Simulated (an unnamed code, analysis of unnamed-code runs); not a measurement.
**LiF (Fm-3m): Cr_Li, q = +2**

Aim: the structure, spin and electronic states of Cr_Li in LiF (Fm-3m) with charge +2. The model is a cell of 64 host atoms with 1 Li taken out and 1 Cr put in.

Method: plane-wave PAW DFT, LDA+U; relaxation of all atoms of a defect supercell at fixed charge in a uniform background, in the unnamed code.

## (1) The starting structure

The cell holds 64 atoms: 31 Li, 32 F and 1 Cr. Its edges and angles: a = 7.818 Å, b = 7.818 Å, c = 7.818 Å, α = 90.0°, β = 90.0°, γ = 90.0°. It derives from LiF (space group Fm-3m). Nearest the centre at fractional (0.500, 0.500, 0.500): Cr57 at 0.00 Å, F63 at 1.95 Å, F62 at 1.95 Å, F61 at 1.95 Å, F31 at 1.95 Å, F46 at 1.95 Å, F53 at 1.95 Å, Li12 at 2.76 Å. The cell carries charge +2.

Screening for the image-charge correction: ε∞ = 2.11, ε0 = 7.43, computed on the host (DFPT, PBEsol, on the LDA cell), and a cell off the functional's own equilibrium shifts the ionic part.

The cell's shortest repeat is 7.8 Å.

The run is spin-polarised, with the moment locked to 1 μB.

## (2) Geometry, LDA+U (2 eV)

Each atom starts 0.05 Å or so off its site in a random direction: a symmetric start keeps its symmetry, and would miss off-centre moves and Jahn–Teller distortions. Forces are taken at the zone centre alone. The cell holds 2 electrons fewer than the neutral one, with a uniform background that keeps it neutral on the whole. The electron count is odd, so at least one spin is unpaired; this run locks the moment at 1 μB.

Input file qp2_M1.relax_smeared/input.yaml:

```yaml
crystal:
  lattice:
    - [7.81776848, 0.0, 0.0]
    - [0.0, 7.81776848, 0.0]
    - [0.0, 0.0, 7.81776848]
  atoms:
    - { symbol: Li, position: [0.0, 0.0, 0.0] }
    - { symbol: Li, position: [0.0, 0.25, 0.25] }
    - { symbol: Li, position: [0.25, 0.0, 0.25] }
    - { symbol: Li, position: [0.25, 0.25, 0.0] }
    - { symbol: F, position: [0.0, 0.0, 0.25] }
    - { symbol: F, position: [0.0, 0.25, 0.0] }
    - { symbol: F, position: [0.25, 0.0, 0.0] }
    - { symbol: F, position: [0.25, 0.25, 0.25] }
    - { symbol: Li, position: [0.0, 0.0, 0.5] }
    - { symbol: Li, position: [0.0, 0.25, 0.75] }
    - { symbol: Li, position: [0.25, 0.0, 0.75] }
    - { symbol: Li, position: [0.25, 0.25, 0.5] }
    - { symbol: F, position: [0.0, 0.0, 0.75] }
    - { symbol: F, position: [0.0, 0.25, 0.5] }
    - { symbol: F, position: [0.25, 0.0, 0.5] }
    - { symbol: F, position: [0.25, 0.25, 0.75] }
    - { symbol: Li, position: [0.0, 0.5, 0.0] }
    - { symbol: Li, position: [0.0, 0.75, 0.25] }
    - { symbol: Li, position: [0.25, 0.5, 0.25] }
    - { symbol: Li, position: [0.25, 0.75, 0.0] }
    - { symbol: F, position: [0.0, 0.5, 0.25] }
    - { symbol: F, position: [0.0, 0.75, 0.0] }
    - { symbol: F, position: [0.25, 0.5, 0.0] }
    - { symbol: F, position: [0.25, 0.75, 0.25] }
    - { symbol: Li, position: [0.0, 0.5, 0.5] }
    - { symbol: Li, position: [0.0, 0.75, 0.75] }
    - { symbol: Li, position: [0.25, 0.5, 0.75] }
    - { symbol: Li, position: [0.25, 0.75, 0.5] }
    - { symbol: F, position: [0.0, 0.5, 0.75] }
    - { symbol: F, position: [0.0, 0.75, 0.5] }
    - { symbol: F, position: [0.25, 0.5, 0.5] }
    - { symbol: F, position: [0.25, 0.75, 0.75] }
    - { symbol: Li, position: [0.5, 0.0, 0.0] }
    - { symbol: Li, position: [0.5, 0.25, 0.25] }
    - { symbol: Li, position: [0.75, 0.0, 0.25] }
    - { symbol: Li, position: [0.75, 0.25, 0.0] }
    - { symbol: F, position: [0.5, 0.0, 0.25] }
    - { symbol: F, position: [0.5, 0.25, 0.0] }
    - { symbol: F, position: [0.75, 0.0, 0.0] }
    - { symbol: F, position: [0.75, 0.25, 0.25] }
    - { symbol: Li, position: [0.5, 0.0, 0.5] }
    - { symbol: Li, position: [0.5, 0.25, 0.75] }
    - { symbol: Li, position: [0.75, 0.0, 0.75] }
    - { symbol: Li, position: [0.75, 0.25, 0.5] }
    - { symbol: F, position: [0.5, 0.0, 0.75] }
    - { symbol: F, position: [0.5, 0.25, 0.5] }
    - { symbol: F, position: [0.75, 0.0, 0.5] }
    - { symbol: F, position: [0.75, 0.25, 0.75] }
    - { symbol: Li, position: [0.5, 0.5, 0.0] }
    - { symbol: Li, position: [0.5, 0.75, 0.25] }
    - { symbol: Li, position: [0.75, 0.5, 0.25] }
    - { symbol: Li, position: [0.75, 0.75, 0.0] }
    - { symbol: F, position: [0.5, 0.5, 0.25] }
    - { symbol: F, position: [0.5, 0.75, 0.0] }
    - { symbol: F, position: [0.75, 0.5, 0.0] }
    - { symbol: F, position: [0.75, 0.75, 0.25] }
    - { symbol: Cr, position: [0.5, 0.5, 0.5], spin: 1.0 }
    - { symbol: Li, position: [0.5, 0.75, 0.75] }
    - { symbol: Li, position: [0.75, 0.5, 0.75] }
    - { symbol: Li, position: [0.75, 0.75, 0.5] }
    - { symbol: F, position: [0.5, 0.5, 0.75] }
    - { symbol: F, position: [0.5, 0.75, 0.5] }
    - { symbol: F, position: [0.75, 0.5, 0.5] }
    - { symbol: F, position: [0.75, 0.75, 0.75] }
  host:
    repeats: [2, 2, 2]
    atoms:
      - { symbol: Li, position: [0.0, 0.0, 0.0] }
      - { symbol: Li, position: [0.0, 0.5, 0.5] }
      # ... 6 more atoms of the perfect host
total_charge: 2
basis:
  ecutwfc: 420
  xc_grid: 2
hamiltonian:
  xc: lda
  hubbard: { sites: [{ species: Cr, l: d, u_eff: 2.0 }] }
kpoints:
  mp_grid: { grid: [1, 1, 1] }
magnetization:
  spin_polarized: true
  initial_magnetization: 1
  spin_locking: { lock_magnetization: hard }
scf:
  occupations: { method: fermi_dirac, width: 0.01 }
  max_iter: 60
output:
  forces: true
  charged_corrections:
    epsilon: 2.11
    static_epsilon: 7.43
    defect_position: [0.5, 0.5, 0.5]
relax:
  f_tol: 0.01
  max_steps: 80
  random_displacement: { amplitude: 0.05, seed: 8559 }
checkpoint:
  write: "../qp2_M1.relax_smeared.run"
  compress: false
  write_wavefunctions: true
  write_every: 100000
```

On the command line:

```sh
$ dft run input.yaml --threads 4 --pin off --max-ram 7536MiB --backend cpu --events-out ev --progress --plain --runs-dir out
```

Numbers of over 12 decimals in the logs are rounded to 6 here.

Output:

```text
[... repeated set-up lines and file paths are left out, and long positions are rounded to six places ...]
Li: projections on atomic orbitals take those of the free atom 1s2 2s1, of charge +0.00 (hamiltonian.pseudopotentials.projection_atoms); the dataset's partial waves leave at most 8.9e-11 of an orbital's norm unspanned inside its sphere
F: projections on atomic orbitals take those of the free atom [He] 2s2 2p5, of charge +0.00 (hamiltonian.pseudopotentials.projection_atoms); the dataset's partial waves leave at most 1.6e-8 of an orbital's norm unspanned inside its sphere
Cr: projections on atomic orbitals take those of the free atom [Ne] 3s2 3p6 3d5 4s1, of charge +0.00 (hamiltonian.pseudopotentials.projection_atoms); the dataset's partial waves leave at most 7.0e-7 of an orbital's norm unspanned inside its sphere
Engine: dft, aarch64-unknown-linux-gnu
Pseudopotentials: kind: paw
Pseudopotential: Li, paw, valence charge 3, recommended cutoff 420 eV (normal), Li.paw
Pseudopotential: F, paw, valence charge 7, recommended cutoff 420 eV (normal), F.paw
Pseudopotential: Cr, paw, valence charge 14, recommended cutoff 420 eV (normal), Cr.paw
Functional definition: SPW92
  exchange = slater_x
  correlation = pw_c
Crystal: 64 atoms, lattice volume = 477.802 Å³
Basis set: ecut = 420 eV, 9315 PW (Γ), exchange–correlation on 108×108×108 points (8 copies of the dense FFT grid, shifted against one another)
Bands: 229, of which v1, the nominal top of the filled ones, is band 165 counted from 1 (164 counted from 0)
Symmetry: 1 space group operations
k-points: 1
Non-local potential: Li, projectors of the file, l = 0: 3, l = 1: 2, l = 2: 1
Non-local potential: F, projectors of the file, l = 0: 2, l = 1: 2, l = 2: 1
Non-local potential: Cr, projectors of the file, l = 0: 3, l = 1: 2, l = 2: 3, l = 3: 1
PAW form: soft (Blöchl's): semilocal exchange-correlation on the pseudo side does not see the compensation charge
PAW frozen core: F, regenerated for the run's functional, and the local potential with it (the file was generated under x = pbe(κ = 0.804, μ = 0.219515), c = pbe(β = 0.066725))
PAW frozen core: Cr, regenerated for the run's functional, and the local potential with it (the file was generated under x = pbe(κ = 0.804, μ = 0.219515), c = pbe(β = 0.066725))
PAW one-centre angular grid: Li, 110 points (default); XC on 64 Gauss nodes
PAW one-centre angular grid: F, 110 points (default); XC on 64 Gauss nodes
PAW one-centre angular grid: Cr, 590 points (default); XC on 64 Gauss nodes
Initial density: superposition of atomic densities (chi_scale 0.1, normalization cell, long waves kept (reshape's long-wave potential 0.72 eV rms))
Starting moments: Σ|m| = 1 μB on 1 of 64 sites
Initial wavefunctions: pseudopotential atomic-orbital guess
[...]
Free energy (F): -35085.768754 eV
Harris-Foulkes:  -35085.768769 eV  (|F-HF|=1.43e-5)
Internal energy: -35085.768754 eV  (E = F + TS)
E sigma→0 (E₀):  -35085.768754 eV
Fermi energy:    4.950745 (↑ 4.712048, ↓ 5.239894) eV
--- Per-component energies (eV) ---
  E_band       = -3759.562403
  E_kinetic    = 7651.202040
  E_local      = -21805.476125  (includes V_loc(G=0)·N_el)
  E_nonlocal   = 1492.087198
  E_hartree    = 7761.989435
  E_xc         = -2988.393702
  E_vxc        = -3870.656850  (∫ρ·V_xc dr)
  E_hubbard    = 1.068292  (on-site DFT+U / exact-exchange correction)
  E_vhub       = -2.160131  (the Hubbard potential's part of the band-sum identity)
  E_paw        = -7723.765054  (= ΣΔE_a)
  E_vpaw       = -2748.672430  (= ΣTr[D̂ρ^β])
  E_aug_tail   = 0.066431  (compensation charges beyond the density's cutoff)
  E_ewald      = -19478.536449
  E_core_change = 3.989180  (= ΣΔE_core)
  E_smearing   = -0.000000  (= −TS)
  E_closure    = 0.000000  (closes the sum)
  E_deformation_potential = 34.743288  (in the stress; not in F)
  Σ components = -35085.768754   (vs F -35085.768754, Δ=0.00e0)
--- Forces (eV/Å), atoms counted from 1 ---
  atom   1  Li    -0.00512388    -0.00364947    -0.00626629
  atom   2  Li    -0.00878523    -0.00286302    -0.00116796
  [... 9 atoms left out ...]
  atom  12  Li     0.00936407     0.02225859    -0.00496444
  [... 6 atoms left out ...]
  atom  19  Li     0.01881777    -0.00064671     0.01107034
  [... 11 atoms left out ...]
  atom  31  F      0.01778319    -0.02141674     0.01073541
  [... 2 atoms left out ...]
  atom  34  Li    -0.00634172     0.01741827     0.01783080
  [... 11 atoms left out ...]
  atom  46  F      0.01017624     0.00959678    -0.01445738
  [... 6 atoms left out ...]
  atom  53  F     -0.00835350     0.00335811     0.02125448
  [... 3 atoms left out ...]
  atom  57  Cr    -0.00580531     0.01307625    -0.00213909
  [... 3 atoms left out ...]
  atom  61  F     -0.00337505    -0.01418767    -0.00840081
  atom  62  F      0.00576377    -0.01817462     0.00369955
  atom  63  F     -0.01162550     0.00219856     0.00817441
  [... 1 atom left out ...]
  max |Σ_I F_I| component: 1.01e-3 eV/Å
--- Charged-cell corrections in eV (Makov–Payne, q = +2.000 e, ε = 7.430) ---
  F (periodic)     = -35085.768754  (uncorrected; the corrections below are reported, never added to it)
  E_corr1          = +1.406744  (monopole, q²α_M/2εL)
  F Makov-Payne    = -35084.362010  (F + E_corr1; no measured alignment; for a localised charge, not one spread in a band: unchecked)
  no potential alignment in this run, which stands beside a crystal: run the host's input off dft write-host-input, and read the two finished runs by dft place-levels (neither reads a slab, a wire or a sheet, whose cell leaves a vacuum)
--- Band table (eV) ---
  k-point 0 ↑: bands = ["-67.5700", "-39.5977", "-39.4922", "-38.8157", [... 221 left out ...] "19.3002", "19.3024", "19.6207", "19.7573"]
  k-point 0 ↓: bands = ["-66.6031", "-38.8803", "-38.1674", "-38.0634", [... 221 left out ...] "19.3033", "19.3037", "19.6912", "19.7582"]
End of that report.
Error: The SCF iterations of this step reached `scf.max_iter` = 60, one limit on all its SCFs together (except those of a hybrid's exchange cycles): 60 were made. To continue, set `scf.max_iter` higher. [...]
[key lines of the parts left out:]
Magnetization: 1.0000 μB (165.0000 up, 164.0000 down)
```

Wall time 67 s (4 threads of Arm Neoverse V2, shared host); peak memory 0.94 GiB.

The run stopped without converging, so none of its numbers is a property of the system.

The program's message: “Error: The SCF iterations of this step reached `scf.max_iter` = 60, one limit on all its SCFs together (except those of a hybrid's exchange cycles): 60 were made. To continue, set `scf.max_iter` highe …”

[Logs are printed without paths, hosts, clocks, repeated set-up lines and the standing remarks that a program may print on its own settings, such as how far it seeks lower states.]

[Hosts, paths, dates, database ids (printed as entryN), source tags and the programs' standing remarks are cut or masked in the printed files.]

[A defect's name tells the site on which it was built; relaxed atoms can leave that site.]

[For some hosts the program warned that the k-mesh of the response run may be too coarse for force constants and the static dielectric constant; such warnings are not shown here.]
